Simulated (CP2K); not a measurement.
## Core excitations of pyridinium

Wanted: line positions and strengths at the C K edge of pyridinium.

Method: linear-response TDDFT with core-valence separation, all-electron GAPW, in CP2K 2026.2.

**1. Set-up**

Bond lengths: C1–C2 1.392 Å, C2–C3 1.389 Å, C3–N4 1.343 Å, N4–C5 1.343 Å, C1–C6 1.392 Å, C5–C6 1.389 Å, C1–H7 1.090 Å, C2–H8 1.088 Å, C3–H9 1.085 Å, N4–H10 1.021 Å, C5–H11 1.085 Å, C6–H12 1.088 Å. Angles: C1–C2–C3 119.1°, C1–C2–H8 120.3°, C3–C2–H8 120.6°, C2–C1–C6 119.7°, C2–C1–H7 120.2°, C6–C1–H7 120.2°, C2–C3–N4 119.9°, C2–C3–H9 123.1°, N4–C3–H9 117.0°, C3–N4–C5 122.4°, C3–N4–H10 118.8°, C5–N4–H10 118.8°, N4–C5–C6 119.9°, N4–C5–H11 117.0°.

**2. Geometry**

The start structure is a rough guess, built from the bonding pattern.

Input file run.inp:

```
&GLOBAL
  PROJECT mol
  RUN_TYPE GEO_OPT
  PRINT_LEVEL LOW
  PREFERRED_DIAG_LIBRARY SCALAPACK
&END GLOBAL
&MOTION
  &GEO_OPT
    OPTIMIZER BFGS
    MAX_ITER 60
    MAX_FORCE 6.0E-4
    MAX_DR 6.0E-3
    RMS_DR 3.0E-3
  &END GEO_OPT
&END MOTION
&FORCE_EVAL
  &DFT
    BASIS_SET_FILE_NAME BASIS_MOLOPT_UZH
    POTENTIAL_FILE_NAME POTENTIAL_UZH
    CHARGE 1
    &MGRID
      CUTOFF 320
      REL_CUTOFF 40
    &END MGRID
    &POISSON
      PERIODIC NONE
      PSOLVER WAVELET
    &END POISSON
    &SCF
      EPS_SCF 1.0E-6
      MAX_SCF 60
    &END SCF
    &XC
      &XC_FUNCTIONAL PBE
      &END XC_FUNCTIONAL
    &END XC
  &END DFT
  &SUBSYS
    &CELL
      ABC 12 12 12
      PERIODIC NONE
    &END CELL
    &TOPOLOGY
      &CENTER_COORDINATES
      &END CENTER_COORDINATES
    &END TOPOLOGY
    &COORD
      C     1.391200   -0.008200    0.029600
      C     0.699100    1.199100    0.020900
      C    -0.689400    1.181200   -0.008800
      N    -1.343200    0.007900   -0.028600
      C    -0.703000   -1.173000   -0.020800
      C     0.685200   -1.207200    0.008600
      H     2.480900   -0.014600    0.052800
      H     1.240200    2.142900    0.037100
      H    -1.294100    2.081900   -0.017300
      H    -2.364000    0.013900   -0.050400
      H    -1.318100   -2.066500   -0.038400
      H     1.215300   -2.157400    0.015200
    &END COORD
    &KIND C
      BASIS_SET TZV2P-MOLOPT-PBE-GTH-q4
      POTENTIAL GTH-PBE-q4
    &END KIND
    &KIND N
      BASIS_SET TZV2P-MOLOPT-PBE-GTH-q5
      POTENTIAL GTH-PBE-q5
    &END KIND
    &KIND H
      BASIS_SET TZV2P-MOLOPT-PBE-GTH-q1
      POTENTIAL GTH-PBE-q1
    &END KIND
  &END SUBSYS
&END FORCE_EVAL
```

Started as:

```sh
> OMP_NUM_THREADS=4 cp2k.psmp -i run.inp -o run.out
```

Numbers of over 12 decimals in the logs are rounded to 6 here.

The log of the run:

```text
 [... set-up and first SCF ...]
    15 DIIS/Diag.  0.98E-06    1.2     0.00000071       -41.7074981922 -3.40E-12
  *** SCF run converged in    15 steps ***
  Electronic density on regular grids:        -30.0000000000       -0.0000000000
  Core density on regular grids:               30.9999999978       -0.0000000022
  Total charge density on r-space grids:        0.9999999977
  Total charge density g-space grids:           0.9999999977
  Overlap energy of the core charge distribution:               2.9496e-06
[...]
Total charge density on r-space grids:        0.9999999977
  Total charge density g-space grids:           0.9999999977
  Overlap energy of the core charge distribution:               2.8173e-06
  Self energy of the core charge distribution:                -99.943914
  Core Hamiltonian energy:                                     30.897374
  Hartree energy:                                              40.432164
  Exchange-correlation energy:                                -13.093864
  Total energy:                                               -41.708237
 ENERGY| Total FORCE_EVAL ( QS ) energy [hartree]            -41.708237
```

Elapsed: 1.9 min, on 4 threads of Arm Neoverse V1, shared host; peak memory 1.1 GiB.

The optimisation converged. Bond lengths (Å): C1–C2 1.400, C1–C6 1.400, C2–C3 1.386, C3–N4 1.355, N4–C5 1.356, C5–C6 1.386, C–H 1.088 to 1.090, N–H 1.022.

**3. C K edge, PBEh(45%), aug-cc-pVDZ**

One atom of each bonding pattern is excited: C1 (bonded to 2 C and H), C2 (bonded to 2 C and H), counted 2 times and C3 (bonded to C, N and H), counted 2 times.

Input file run.inp:

```
&GLOBAL
  PROJECT mol
  RUN_TYPE ENERGY
  PRINT_LEVEL LOW
  PREFERRED_DIAG_LIBRARY SCALAPACK
&END GLOBAL
&FORCE_EVAL
  &DFT
    BASIS_SET_FILE_NAME EMSL_BASIS_SETS
    POTENTIAL_FILE_NAME POTENTIAL
    AUTO_BASIS RI_XAS MEDIUM
    CHARGE 1
    &MGRID
      CUTOFF 300
      REL_CUTOFF 50
      NGRIDS 5
    &END MGRID
    &QS
      METHOD GAPW
    &END QS
    &POISSON
      PERIODIC NONE
      PSOLVER WAVELET
    &END POISSON
    &SCF
      SCF_GUESS ATOMIC
      EPS_SCF 1.0E-07
      MAX_SCF 60
    &END SCF
    &XC
      &XC_FUNCTIONAL
        &HYB_GGA_XC_PBEH
          _BETA 0.45
        &END HYB_GGA_XC_PBEH
      &END XC_FUNCTIONAL
      &HF
        FRACTION 0.45
        &MEMORY
          MAX_MEMORY 6000
        &END MEMORY
      &END HF
    &END XC
    &XAS_TDP
      &DONOR_STATES
        DEFINE_EXCITED BY_INDEX
        ATOM_LIST 1 2 3
        STATE_TYPES 1s 1s 1s
        N_SEARCH 6
        LOCALIZE
      &END DONOR_STATES
      TAMM_DANCOFF T
      N_EXCITED 30
      GRID C 150 200
      &KERNEL
        RI_REGION 3
        &XC_FUNCTIONAL
          &HYB_GGA_XC_PBEH
            _BETA 0.45
          &END HYB_GGA_XC_PBEH
        &END XC_FUNCTIONAL
        &EXACT_EXCHANGE
          FRACTION 0.45
        &END EXACT_EXCHANGE
      &END KERNEL
    &END XAS_TDP
    &LOCALIZE
    &END LOCALIZE
  &END DFT
  &SUBSYS
    &CELL
      ABC 13 13 13
      PERIODIC NONE
    &END CELL
    &TOPOLOGY
      &CENTER_COORDINATES
      &END CENTER_COORDINATES
    &END TOPOLOGY
    &COORD
      C     1.394019   -0.009660    0.031040
      C     0.702750    1.207482    0.022468
      C    -0.682577    1.198586   -0.010901
      N    -1.332837    0.010125   -0.034463
      C    -0.698198   -1.188615   -0.023437
      C     0.686658   -1.217491    0.009654
      H     2.483234   -0.016759    0.056349
      H     1.228668    2.159580    0.040802
      H    -1.300292    2.093701   -0.017249
      H    -2.354727    0.015599   -0.053684
      H    -1.327083   -2.075993   -0.038830
      H     1.200386   -2.176556    0.018251
    &END COORD
    &KIND C
      BASIS_SET aug-cc-pVDZ
      POTENTIAL ALL
    &END KIND
    &KIND N
      BASIS_SET aug-cc-pVDZ
      POTENTIAL ALL
    &END KIND
    &KIND H
      BASIS_SET aug-cc-pVDZ
      POTENTIAL ALL
    &END KIND
  &END SUBSYS
&END FORCE_EVAL
```

The log of the run:

```text
[banner, memory and clock lines left out]
 [... set-up lines ...]
 [... banner ...]
 TOTAL NUMBERS AND MAXIMUM NUMBERS
  Total number of            - Atomic kinds:                                   3
                             - Atoms:                                         12
                             - Shell sets:                                    78
                             - Shells:                                        84
                             - Primitive Cartesian functions:                144
                             - Cartesian basis functions:                    204
                             - Spherical basis functions:                    192
  Maximum angular momentum of the orbital basis functions:                     2
 SCF PARAMETERS         Density guess:                                    ATOMIC
                        max_scf:                                              60
                        max_scf_history:                                       0
                        max_diis:                                              4
                        eps_scf:                                        1.00E-07
                        eps_scf_history:                                0.00E+00
                        eps_diis:                                       1.00E-01
                        eps_eigval:                                     1.00E-05
                        level_shift [a.u.]:                             0.000000
                        Mixing method:                           DIRECT_P_MIXING
                        No outer SCF
 Extrapolation method: initial_guess
 Number of electrons:                                                         42
 Number of occupied orbitals:                                                 21
 Number of molecular orbitals:                                                21
 Number of orbital functions:                                                192
 Number of independent orbital functions:                                    192
 SCF WAVEFUNCTION OPTIMIZATION
  Step     Update method      Time    Convergence         Total energy    Change
     1 P_Mix/Diag. 0.40E+00    9.8     1.37052722      -246.6944502433 -2.47E+02
     2 P_Mix/Diag. 0.40E+00    2.0     0.66363875      -247.1861519514 -4.92E-01
     3 P_Mix/Diag. 0.40E+00    2.1     0.37768437      -247.5948909705 -4.09E-01
     4 P_Mix/Diag. 0.40E+00    2.1     0.22712434      -247.8899052451 -2.95E-01
     5 P_Mix/Diag. 0.40E+00    2.1     0.14959924      -248.0860012335 -1.96E-01
     6 P_Mix/Diag. 0.40E+00    2.2     0.11910228      -248.2108165342 -1.25E-01
     7 P_Mix/Diag. 0.40E+00    2.2     0.08918940      -248.2883808596 -7.76E-02
     8 DIIS/Diag.  0.17E-02    2.2     0.08835056      -248.3359207595 -4.75E-02
     9 DIIS/Diag.  0.10E-03    2.2     0.00015706      -248.4087445178 -7.28E-02
    10 DIIS/Diag.  0.30E-04    2.2     0.00014974      -248.4087445567 -3.89E-08
    11 DIIS/Diag.  0.22E-04    2.2     0.00010579      -248.4087445584 -1.72E-09
    12 DIIS/Diag.  0.51E-05    2.2     0.00002850      -248.4087445596 -1.20E-09
    13 DIIS/Diag.  0.18E-05    2.1     0.00000316      -248.4087445597 -1.02E-10
    14 DIIS/Diag.  0.62E-06    2.1     0.00000052      -248.4087445597 -4.29E-12
    15 DIIS/Diag.  0.27E-06    2.2     0.00000048      -248.4087445597 -3.98E-13
    16 DIIS/Diag.  0.65E-07    2.2     0.00000023      -248.4087445597 -8.53E-14
    17 DIIS/Diag.  0.40E-07    2.0     0.00000006      -248.4087445597  2.84E-14
  *** SCF run converged in    17 steps ***
  Electronic density on regular grids:        -30.7926275157       11.2073724843
  Core density on regular grids:               43.0000000000       -0.0000000000
  Hard and soft densities (Lebedev):         -246.8647512237     -235.6573783745
  Total Rho_soft + Rho1_hard - Rho1_soft      -42.0000003649
  Total charge density (r-space):               0.9999996351
  Total Rho_soft + Rho0_soft (g-space):         0.9999995717
  Overlap energy of the core charge distribution:               1.05479e-05
  Self energy of the core charge distribution:               -201.826154
  Core Hamiltonian energy:                                    -41.441651
  Hartree energy:                                              79.573732
  Exchange-correlation energy:                                 -8.028508
  Hartree-Fock Exchange energy:                               -15.471853
  GAPW| Exc from hard and soft atomic rho1:                   -12.207211
  GAPW| local Eh = 1 center integrals:                        -49.007111
  Total energy:                                              -248.408745
  !===========================================================================!
  !                              XAS TDP                                      !
  !    Starting TDDFPT driven X-rays absorption spectroscopy calculations     !
  !===========================================================================!
  # Create and initialize the XAS_TDP environment
 LOCALIZE| The spread relative to a set of orbitals is computed
 LOCALIZE| Orbitals to be localized: Those with index between          1 and        6
 LOCALIZE| Spread defined by the Berry phase operator
 LOCALIZE| Optimal unitary transformation generated by Jacobi algorithm
  XAS_TDP| Reference calculation: Restricted Closed-Shell Kohn-Sham
  XAS_TDP| Tamm-Dancoff Approximation (TDA): On
  XAS_TDP| Transition Dipole Representation: VELOCITY
  XAS_TDP| EPS_PGF_XAS: 1.0E-05 (= EPS_PGF_ORB)
  XAS_TDP| EPS_FILTER: 1.0E-10
  XAS_TDP| Radial Grid(s) Info: Kind,  na,  nr
                                   C, 150, 200
  XAS_TDP| RI Region's Radius:  3.00 Ang
  XAS_TDP| XC Kernel Functional(s) used for the kernel:
 [... set-up lines ...]
  XAS_TDP| Exact Exchange Kernel: Yes
  EXACT_EXCHANGE| Scale: 0.450
  EXACT_EXCHANGE| Potential : Coulomb
  EXACT_EXCHANGE| EPS_SCREENING: 1.0E-08
  XAS_TDP| Overlap matrix occupation:  1.00
  # Localizing core orbitals for better identification
    Spread Functional     sum_in -w_i ln(|z_in|^2)    sum_in w_i(1-|z_in|^2)
                          sum_in w_i(1-|z_in|^2)/n
    Initial Spread (Berry) :                13.1429848689       11.5812827268
                                             1.9302137878
    Localization by iterative Jacobi rotation
    Localization  for spin   1 converged in      3 iterations
    Spread Functional     sum_in -w_i ln(|z_in|^2)    sum_in w_i(1-|z_in|^2)
                          sum_in w_i(1-|z_in|^2)/n
    Total Spread (Berry) :                   0.5631124768        0.5625298049
                                             0.0937549675
  # Diagonalize localized MOs wrt the KS matrix in the subspace of each excited
    atom for better donor state identification.
  # Assign the relevant subset of the    6  lowest energy MOs to excited atoms
                    Associated    Associated        Distance to   MO spread (Ang^2)
  Spin  MO index    atom index     atom kind    MO center (Ang)   -w_i ln(|z_ij|^2)
     1         2             3             C          1.195E-04           2.756E-02
     1         4             1             C          2.452E-05           2.756E-02
     1         6             2             C          3.960E-05           2.757E-02
  # Integrating the xc kernel on the atomic grids ...
      Excited atom, natoms in RI_REGION:
                 1                    9
                 2                    9
                 3                    9
  # Computing the RI 3-center Coulomb integrals ...
  # Computing the RI 3-center Exchange integrals for batch    1(/   2) of 2 atoms of kind: C
  # Start of calculations for donor state of type 1s for atom   2 of kind C
    The following localized MO(s) have been associated with the donor state(s)
    based on the overlap with the components of a minimal STO basis:
                                             Spin   MO index     overlap(sum)
                                                1          6          0.98063
    The next best overlap for spin 1 is 0.00000 for MO with index    1
    Mulliken population analysis retricted to the associated MO(s) yields:
                                                  Spin  MO index     charge
                                                     1         6      0.979
    Calculations done:
    First singlet XAS excitation energy (eV):                281.329508
  # Start of calculations for donor state of type 1s for atom   3 of kind C
    The following localized MO(s) have been associated with the donor state(s)
    based on the overlap with the components of a minimal STO basis:
                                             Spin   MO index     overlap(sum)
                                                1          2          0.98534
    The next best overlap for spin 1 is 0.00000 for MO with index    1
    Mulliken population analysis retricted to the associated MO(s) yields:
                                                  Spin  MO index     charge
                                                     1         2      0.985
    Calculations done:
    First singlet XAS excitation energy (eV):                281.658851
  # Computing the RI 3-center Exchange integrals for batch    2(/   2) of 1 atoms of kind: C
  # Start of calculations for donor state of type 1s for atom   1 of kind C
    The following localized MO(s) have been associated with the donor state(s)
    based on the overlap with the components of a minimal STO basis:
                                             Spin   MO index     overlap(sum)
                                                1          4          0.97959
    The next best overlap for spin 1 is 0.00000 for MO with index    1
    Mulliken population analysis retricted to the associated MO(s) yields:
                                                  Spin  MO index     charge
                                                     1         4      0.978
    Calculations done:
    First singlet XAS excitation energy (eV):                280.535461
  !===========================================================================!
  !     End of TDDFPT driven X-rays absorption spectroscopy calculations      !
  !===========================================================================!
 ENERGY| Total FORCE_EVAL ( QS ) energy [hartree]           -248.408745
```

Run time: 55 s. Hardware: 4 threads; peak memory 2.2 GiB.

192 basis functions. The leading line of an atom is its first one with 35 % of the strongest within 2.5 eV of its lowest line over the strength cut. The first lines with a strength over 0.0015, states within 0.01 eV together:

```
                              atom  energy (eV)  states  strength, one atom
          C1 (bonded to 2 C and H)       280.54       1              0.0574
                                         286.28       1              0.0109
                                         287.11       1              0.0097
                                         287.45       1              0.0140
                                         288.18       1              0.0020
                                         288.29       1              0.0031
                                         289.47       1              0.0033
 C2 (bonded to 2 C and H), 2 alike       281.33       1              0.0511
                                         282.13       1              0.0025
                                         285.79       1              0.0102
                                         286.70       1              0.0089
                                         287.24       1              0.0118
                                         287.76       1              0.0023
                                         288.90       1              0.0028
C3 (bonded to C, N and H), 2 alike       281.66       1              0.0580
                                         284.43       1              0.0030
                                         286.59       1              0.0166
                                         288.06       1              0.0076
                                         288.79       1              0.0125
                                         288.96       1              0.0033
                                         288.99       1              0.0021
```

On this uncorrected scale the thresholds (GW2X ionisation energy less its shift, from the run below) lie at C1 292.2, C2 291.8 and C3 293.3 eV; lines above them are discretised continuum.

Broadened with Gaussians of full width 0.5 eV, alike atoms added (oscillator strength per eV; rows of zeros left out):

```
E (eV)    sum     C1     C2     C3
280.00  0.005  0.005  0.000  0.000
280.25  0.044  0.044  0.000  0.000
280.50  0.106  0.106  0.000  0.000
280.75  0.069  0.065  0.005  0.000
281.00  0.070  0.010  0.058  0.002
281.25  0.213  0.000  0.178  0.034
281.50  0.304  0.000  0.139  0.164
281.75  0.227  0.000  0.029  0.198
282.00  0.070  0.000  0.009  0.060
282.25  0.013  0.000  0.008  0.005
282.50  0.002  0.000  0.002  0.000
284.00  0.001  0.000  0.000  0.001
284.25  0.008  0.000  0.000  0.008
284.50  0.011  0.000  0.000  0.011
284.75  0.004  0.000  0.000  0.004
285.25  0.002  0.000  0.002  0.000
285.50  0.015  0.000  0.015  0.000
285.75  0.038  0.001  0.037  0.000
286.00  0.033  0.009  0.023  0.001
286.25  0.045  0.020  0.007  0.017
286.50  0.090  0.012  0.021  0.057
286.75  0.089  0.006  0.036  0.047
287.00  0.067  0.019  0.039  0.010
287.25  0.082  0.032  0.050  0.001
287.50  0.059  0.030  0.029  0.001
287.75  0.035  0.012  0.014  0.010
288.00  0.041  0.006  0.007  0.028
288.25  0.034  0.009  0.002  0.023
288.50  0.035  0.005  0.003  0.027
288.75  0.081  0.001  0.018  0.062
289.00  0.102  0.001  0.034  0.068
289.25  0.084  0.009  0.033  0.042
289.50  0.084  0.023  0.047  0.013
289.75  0.090  0.030  0.056  0.003
290.00  0.092  0.035  0.038  0.019
290.25  0.126  0.028  0.037  0.061
290.50  0.126  0.015  0.041  0.071
290.75  0.122  0.010  0.057  0.056
291.00  0.126  0.020  0.073  0.034
291.25  0.095  0.038  0.034  0.024
291.50  0.065  0.028  0.008  0.028
291.75  0.035  0.008  0.002  0.025
```

(Part 1 of 2 ends here.)

[Banner, clock and machine lines of the logs are left out without a mark of their own.]

[Logs are printed without paths, hosts, clocks, repeated set-up lines and the standing remarks that a program may print on its own settings, such as how far it seeks lower states.]

[Hosts, paths, dates, database ids (printed as entryN), source tags and the programs' standing remarks are cut or masked in the printed files.]
